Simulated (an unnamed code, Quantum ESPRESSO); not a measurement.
# 2H-MoSSe, 1 layer in an electric field, part 6 of 6

Aim: how 2H-MoSSe, 1 layer screens a field along its normal, and what the field does to its bands.

Quantum ESPRESSO 7.5; plane-wave DFT, LDA, GBRV ultrasoft pseudopotentials; geometry and cross-check by the unnamed code with PAW datasets.

So far. Step 14 (Valence density): The density integrates to 26.000 electrons, as the 26 of the input ask. Step 19 (Cross-check with the unnamed code: field 0.1 V/Å): At 0.1 V/Å the unnamed code's dipole is -0.0115 e Å against -0.0093 from pw.x, under another functional.

### 22. Ground state, with ecutwfc = 50, ecutrho = 250 and nosym = True

How much does a setting matter? One run is repeated with a change.

Level of this step: plane-wave DFT, LDA, GBRV ultrasoft pseudopotentials (Quantum ESPRESSO 7.5).

f1.w0.in reads:

```
&control
  prefix = 'f1.w0'
  outdir = './out'
  pseudo_dir = './pseudo'
  calculation = 'scf'
  tprnfor = .true.
  tefield = .true.
  dipfield = .true.
/
&system
  ibrav = 0
  nat = 3
  ntyp = 3
  ecutwfc = 50
  ecutrho = 250
  occupations = 'smearing'
  smearing = 'fd'
  degauss = 0.004
  edir = 3
  emaxpos = 0.97
  eopreg = 0.04
  eamp = 0.00194469
  nosym = .true.
/
&electrons
  conv_thr = 1e-09
  mixing_beta = 0.4
  electron_maxstep = 120
  mixing_mode = 'plain'
/
ATOMIC_SPECIES
  Se  78.9710  se_lda_v1.uspp.F.UPF
  Mo  95.9500  mo_lda_v1.uspp.F.UPF
  S   32.0600  s_lda_v1.4.uspp.F.UPF
CELL_PARAMETERS angstrom
  3.25131472857759 0.00000000000000 -0.00000000000000
  -1.62565736428879 2.81572115064670 0.00000000000000
  -0.00000000000000 -0.00000000000000 20.39307137820000
ATOMIC_POSITIONS crystal
  Se  0.333333333333 0.666666666667 0.421149316812
  Mo  0.000000000000 -0.000000000000 0.504701046526
  S   0.333333333333 0.666666666667 0.579636293161
K_POINTS automatic
  12 12 1 0 0 0
```

Launch:

```sh
OMP_NUM_THREADS=1 mpirun -n 4 pw.x -nk 4 -in f1.w0.in > f1.w0.out
```

The log of the run:

```text
[banner, memory and clock lines left out]
Program PWSCF v.7.5 starts
[citation notice left out]

[...]
bravais-lattice index     =            0
     lattice parameter (alat)  =       6.1441  a.u.
     unit-cell volume          =    1259.8763 (a.u.)^3
     number of atoms/cell      =            3
     number of atomic types    =            3
     number of electrons       =        26.00
     number of Kohn-Sham states=           17
     kinetic-energy cutoff     =      50.0000  Ry
     charge density cutoff     =     250.0000  Ry
     scf convergence threshold =      1.0E-09
     mixing beta               =       0.4000
     number of iterations used =            8  plain     mixing
     Exchange-correlation=  SLA  PZ   NOGX NOGC
                           (   1   1   0   0   0   0   0)

[...]
PseudoPot. # 1 for Se read from file:
     ./pseudo/se_lda_v1.uspp.F.UPF
     Pseudo is Ultrasoft + core correction, Zval =  6.0
     Generated by new atomic code, or converted to UPF format
     Using radial grid of  877 points,  6 beta functions with:
                l(1) =   0
                l(2) =   0
                l(3) =   1
                l(4) =   1
                l(5) =   2
                l(6) =   2
     Q(r) pseudized with  8 coefficients,  rinner =    1.300   1.300   1.300
                                                       1.300   1.300

     PseudoPot. # 2 for Mo read from file:
     ./pseudo/mo_lda_v1.uspp.F.UPF
     Pseudo is Ultrasoft + core correction, Zval = 14.0
     Generated by new atomic code, or converted to UPF format
     Using radial grid of  889 points,  6 beta functions with:
                l(1) =   0
                l(2) =   0
                l(3) =   1
                l(4) =   1
                l(5) =   2
                l(6) =   2
     Q(r) pseudized with  6 coefficients,  rinner =    1.000   1.000   1.000
                                                       1.000   1.000

     PseudoPot. # 3 for S  read from file:
     ./pseudo/s_lda_v1.4.uspp.F.UPF
     Pseudo is Ultrasoft + core correction, Zval =  6.0
     Generated by new atomic code, or converted to UPF format
     Using radial grid of  907 points,  6 beta functions with:
                l(1) =   0
                l(2) =   0
                l(3) =   1
                l(4) =   1
                l(5) =   2
                l(6) =   2
     Q(r) pseudized with  8 coefficients,  rinner =    1.300   1.300   1.300
                                                       1.300   1.300

     atomic species   valence    mass     pseudopotential
     Se                6.00    78.97100     Se( 1.00)
     Mo               14.00    95.95000     Mo( 1.00)
     S                 6.00    32.06000     S ( 1.00)

     No symmetry found

[...]
number of k points=    74  Fermi-Dirac smearing, width (Ry)=  0.0040
[...]
Dense  grid:    84241 G-vectors     FFT dimensions: (  32,  32, 200)

     Smooth grid:    60107 G-vectors     FFT dimensions: (  27,  27, 180)

     Initial potential from superposition of free atoms

     starting charge      25.9991, renormalised to      26.0000

     negative rho (up, down):  2.684E-03 0.000E+00

     Adding external electric field

     Computed dipole along edir(3) :
        Dipole               -0.0000 Ry au,         -0.0001 Debye
        Dipole field         -0.0000 Ry au,

        E field amplitude [Ha a.u.]:  1.9447E-03
        Potential amp.        0.1439 Ry
        Total length         36.9958 bohr

     Starting wfcs are   21 randomized atomic wfcs

     Self-consistent Calculation

     iteration #  1     ecut=    50.00 Ry     beta= 0.40
     Davidson diagonalization with overlap
     ethr =  1.00E-02,  avg # of iterations =  2.0

     Threshold (ethr) on eigenvalues was too large:
     Diagonalizing with lowered threshold

     Davidson diagonalization with overlap
     ethr =  4.80E-04,  avg # of iterations =  2.1

     negative rho (up, down):  2.737E-03 0.000E+00

     Adding external electric field

     Computed dipole along edir(3) :
        Dipole               -0.2269 Ry au,         -0.5768 Debye
        Dipole field         -0.0023 Ry au,

        E field amplitude [Ha a.u.]:  1.9447E-03
        Potential amp.        0.3114 Ry
        Total length         36.9958 bohr

     total energy              =    -206.90836371 Ry
     estimated scf accuracy    <       0.14360173 Ry

     iteration #  2     ecut=    50.00 Ry     beta= 0.40
[...]
negative rho (up, down):  2.705E-03 0.000E+00

[...]
Dipole                0.0856 Ry au,          0.2176 Debye
[...]
E field amplitude [Ha a.u.]:  1.9447E-03
[...]
total energy              =    -206.90049630 Ry
     estimated scf accuracy    <       0.41012124 Ry

     iteration #  3     ecut=    50.00 Ry     beta= 0.40
[...]
negative rho (up, down):  2.727E-03 0.000E+00

[...]
Dipole               -0.0635 Ry au,         -0.1615 Debye
[...]
E field amplitude [Ha a.u.]:  1.9447E-03
[...]
total energy              =    -206.94259338 Ry
     estimated scf accuracy    <       0.06132591 Ry

     iteration #  4     ecut=    50.00 Ry     beta= 0.40
[...]
negative rho (up, down):  2.742E-03 0.000E+00

[...]
Dipole               -0.0148 Ry au,         -0.0377 Debye
[...]
E field amplitude [Ha a.u.]:  1.9447E-03
[...]
total energy              =    -206.94954799 Ry
     estimated scf accuracy    <       0.01920170 Ry

     iteration #  5     ecut=    50.00 Ry     beta= 0.40
[...]
negative rho (up, down):  2.749E-03 0.000E+00

[...]
Dipole               -0.0141 Ry au,         -0.0358 Debye
[...]
E field amplitude [Ha a.u.]:  1.9447E-03
[...]
total energy              =    -206.95148398 Ry
     estimated scf accuracy    <       0.00052509 Ry

     iteration #  6     ecut=    50.00 Ry     beta= 0.40
[...]
negative rho (up, down):  2.745E-03 0.000E+00

[...]
Dipole               -0.0199 Ry au,         -0.0507 Debye
[...]
E field amplitude [Ha a.u.]:  1.9447E-03
[...]
total energy              =    -206.95165780 Ry
     estimated scf accuracy    <       0.00016494 Ry

[...]
iteration #  9     ecut=    50.00 Ry     beta= 0.40
[...]
negative rho (up, down):  2.746E-03 0.000E+00

[...]
Dipole               -0.0176 Ry au,         -0.0446 Debye
[...]
E field amplitude [Ha a.u.]:  1.9447E-03
[...]
total energy              =    -206.95171863 Ry
     estimated scf accuracy    <       0.00000012 Ry

     iteration # 10     ecut=    50.00 Ry     beta= 0.40
[...]
negative rho (up, down):  2.746E-03 0.000E+00

[...]
Dipole               -0.0175 Ry au,         -0.0444 Debye
[...]
E field amplitude [Ha a.u.]:  1.9447E-03
[...]
total energy              =    -206.95171866 Ry
     estimated scf accuracy    <       0.00000007 Ry

     iteration # 11     ecut=    50.00 Ry     beta= 0.40
[...]
negative rho (up, down):  2.747E-03 0.000E+00

[...]
Dipole               -0.0175 Ry au,         -0.0445 Debye
[...]
E field amplitude [Ha a.u.]:  1.9447E-03
[...]
total energy              =    -206.95171867 Ry
     estimated scf accuracy    <          8.6E-09 Ry

     iteration # 12     ecut=    50.00 Ry     beta= 0.40
[...]
negative rho (up, down):  2.747E-03 0.000E+00

[...]
Dipole               -0.0176 Ry au,         -0.0447 Debye
[...]
E field amplitude [Ha a.u.]:  1.9447E-03
[...]
End of self-consistent calculation

          k = 0.0000 0.0000 0.0000 (  7371 PWs)   bands (ev):

   -61.7156 -35.9151 -35.7203 -35.7203 -15.2212 -13.8654  -6.4730  -3.4706
    -3.4706  -2.9183  -2.2228  -2.2228  -1.0193   1.7826   1.7826   2.0949
     2.0949

          k = 0.0000 0.0962 0.0000 (  7438 PWs)   bands (ev):

   -61.7137 -35.9110 -35.7410 -35.7250 -15.1247 -13.8168  -6.3572  -3.7342
    -3.3921  -3.1459  -2.3571  -2.1209  -1.0534   1.5763   1.7204   1.8811
     2.0225

[...]
the Fermi energy is    -0.2276 ev

!    total energy              =    -206.95171867 Ry
     estimated scf accuracy    <          9.7E-10 Ry
     smearing contrib. (-TS)   =      -0.00000001 Ry
     internal energy E=F+TS    =    -206.95171867 Ry

     The total energy is F=E-TS. E is the sum of the following terms:
     one-electron contribution =   -1088.75332399 Ry
     hartree contribution      =     544.87389711 Ry
     xc contribution           =     -56.92933479 Ry
     ewald contribution        =     393.85697152 Ry
     electric field correction =       0.00007147 Ry

     convergence has been achieved in  12 iterations

     negative rho (up, down):  2.747E-03 0.000E+00

     Forces acting on atoms (cartesian axes, Ry/au):

     atom    1 type  1   force =    -0.00000015   -0.00000012    0.02502435
     atom    2 type  2   force =     0.00000008    0.00000006   -0.00154160
     atom    3 type  3   force =     0.00000007    0.00000006   -0.02348275

     Total force =     0.034352     Total SCF correction =     0.000148

[...]
```

Beside the run it was changed from:

```
                     quantity   this run  unchanged run  difference
dipole along the normal (e·Å)  -0.009306      -0.009285     -2.1e-5
             free energy (eV)  -2815.722      -2815.708      -0.013
               SCF iterations         12              9
```

The free energy moves by -4.4 meV an atom.

This run starts from superposed atoms, the unchanged one from a saved density, so their iteration counts don't compare.

The physical values in this table move by up to 0.22 %.

### 23. A check by hand

α = Δp/E = (-0.00929 − (-0.03629)) e Å / 0.1 V/Å = 0.2700 e Å²/V; times e/(4πε₀) = 14.40 V Å this is 3.888 Å³. With A = 9.155 Å², 4πα/A = 5.337 Å.

### 24. What came out

```
polarisability along the normal, a cell    : 3.89 Å³
sheet polarisability 4πα/A                 : 5.34 Å
dipole without a field                     : -0.0363 e·Å
Kohn-Sham ionisation potential, upper face : 6.26 eV
gap along the path at 0 V/Å                : 1.55 eV
gap along the path at 0.2 V/Å              : 1.53 eV
gap along the path at -0.2 V/Å             : 1.56 eV
```

What this shows: The sheet answers a field with a polarisability of 3.89 Å³ a cell, or 4πα/A = 5.34 Å (LDA, GBRV ultrasoft). In pw.x the dipole follows the field linearly over the range tried. A perfect conductor 5.34 Å thick would screen alike; the outer atoms lie 3.23 Å apart. At 0.1 V/Å the sheet takes 0.534 eV off the potential drop. At 0.2 V/Å the gap along the path goes from 1.55 to 1.53 eV. Quantum ESPRESSO and the unnamed code give 3.888 and 3.886 Å³ for the polarisability (pw.x from 0 and 0.1 V/Å, the unnamed code from ±0.1 V/Å, under PBE), which agree. The ions stay at their zero-field places, so this is the electrons' response alone. Semilocal gaps are too small, and in strong fields empty levels can belong to the vacuum. Spin-orbit coupling is left out; depending on the atoms that carry the levels of interest, it can split and shift them by tens to hundreds of meV.

[Logs are printed without paths, hosts, clocks, repeated set-up lines and the standing remarks that a program may print on its own settings, such as how far it seeks lower states.]

[Hosts, paths, dates, database ids (printed as entryN), source tags and the programs' standing remarks are cut or masked in the printed files.]

[Maps of the electrostatic potential energy from the unnamed code leave out the sawtooth potential of an applied field or a dipole correction, so their vacuum need not be flat; planar profiles and work functions include it.]
